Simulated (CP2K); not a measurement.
Two runs for the C K edge of malononitrile. Run A: CP2K XAS_TDP, all-electron GAPW, PBEh(45%), aug-cc-pVDZ, TDA, no relativity. Run B differs in one setting.

First lines with a strength over 0.0015. A:

| atom | energy (eV) | states | strength, one atom |
| --- | --- | --- | --- |
| C2 (bonded to C and N), 2 alike | 282.58 | 1 | 0.0529 |
|  | 282.69 | 1 | 0.0551 |
|  | 285.35 | 1 | 0.0030 |
|  | 285.94 | 1 | 0.0101 |
|  | 287.39 | 1 | 0.0030 |
| C3 (bonded to 2 C and 2 H) | 285.68 | 1 | 0.0084 |
|  | 285.74 | 1 | 0.0119 |
|  | 286.62 | 1 | 0.0167 |
|  | 287.70 | 1 | 0.0180 |
|  | 287.97 | 1 | 0.0306 |

B:

| atom | energy (eV) | states | strength, one atom |
| --- | --- | --- | --- |
| C2 (bonded to C and N), 2 alike | 284.62 | 1 | 0.0563 |
|  | 285.09 | 1 | 0.0602 |
|  | 287.45 | 1 | 0.0028 |
|  | 288.17 | 1 | 0.0116 |
|  | 289.45 | 1 | 0.0027 |
| C3 (bonded to 2 C and 2 H) | 287.92 | 1 | 0.0112 |
|  | 287.95 | 1 | 0.0172 |
|  | 288.87 | 1 | 0.0216 |
|  | 289.83 | 1 | 0.0172 |
|  | 290.07 | 1 | 0.0305 |

Question: Which was it: scalar relativity switched on, the functional, the basis, GW2X switched on?

The functional (functional from PBEh(45%) to BHandHLYP; the lines alone don't name the new value). A functional moves all lines by electronvolts and changes their spacings and strengths. Against PBEh(45%) in aug-cc-pVDZ, the leading line moves by +2.04 eV, to 284.62 eV; the strength of C2's goes from 0.0529 to 0.0563. For C3 the rule picks another line of the list in the two runs, so no shift is given. The next line of C2 over the strength cut lies 0.47 eV higher, against 0.11.

Measured cost of the runs behind these results (CP2K, core-level spectrum, C3H2N2, 7 atoms, basis aug-cc-pVDZ), all on 2 threads of Arm Neoverse V1, shared host:

| level | wall time |
| --- | --- |
| PBEh(45%), all-electron | 42 s |
| BHandHLYP, all-electron | 42 s |

[Hosts, paths, dates, database ids (printed as entryN), source tags and the programs' standing remarks are cut or masked in the printed files.]
